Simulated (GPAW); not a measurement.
Computed results, one entry a study.

```cif
data_wses
_symmetry_space_group_name_H-M 'P 1'
_symmetry_Int_Tables_number 1
_cell_length_a 3.2510
_cell_length_b 3.2510
_cell_length_c 14.6000
_cell_angle_alpha 90.000
_cell_angle_beta 90.000
_cell_angle_gamma 120.000
_cell_volume 133.63
loop_
_atom_site_label
_atom_site_type_symbol
_atom_site_fract_x
_atom_site_fract_y
_atom_site_fract_z
_atom_site_occupancy
W1 W 0.33333 0.66667 0.50401 1
S2 S 0.66667 0.33333 0.60937 1
Se3 Se 0.66667 0.33333 0.38662 1
_calc_subject 'A GW chain in GPAW: WSeS (2H monolayer (Janus))'
_calc_method 'DFT, PBE, plane waves, PAW (and 1 further level or step)'
_calc_program 'GPAW 26.7.0'
_calc_settings_of_one_run 'cutoff 550 eV, GPAW PAW setups 1.2.1 data release, 9×9×1 k-mesh'
_calc_cost '4 runs, 2.9 min in all on 4 MPI ranks of Arm Neoverse V1, shared host (the runs of this entry)'
_calc_notes 'Values taken over the cell’s volume include its vacuum. The start is a generated structure, not a measured one. Limits: no spin-orbit coupling. The calculation has static nuclei and no excitons; a measured gap holds zero-point and thermal motion, which mostly lowers it. A miss this large is more than these effects usually give: the weak screening of a free sheet binds excitons tightly, and optical edges lie far under the quasiparticle gap. With atoms this heavy the missing spin-orbit coupling can matter too. Bands and cutoff are finite, so the gap is not at the basis limit. The miss can reach some tenths of an eV and take either sign; the mesh is an error of its own. Mesh or cutoff lie under what a gap needs, so these runs test behaviour and cost; their gaps are not to be quoted.'
_calc_pbe_gap '1.70 eV, direct'
_calc_g0w0_gap_on_the_mesh '2.67 eV'
_calc_gw_settings '9×9×1 mesh, 65 bands, screening to 36 eV, full frequency, Hilbert transform'
_calc_known_limits 'not at the basis limit; no spin-orbit coupling'
```

[Paths, hosts, dates, memory and timing lines, banners, echoed tables and standing remarks are left out of the program output.]

[Logs are printed without paths, hosts, clocks, repeated set-up lines and the standing remarks that a program may print on its own settings, such as how far it seeks lower states.]

[Runs of the session that timed out or met a known fault of the program may be left out.]

[Hosts, paths, dates, database ids (printed as entryN), source tags and the programs' standing remarks are cut or masked in the printed files.]
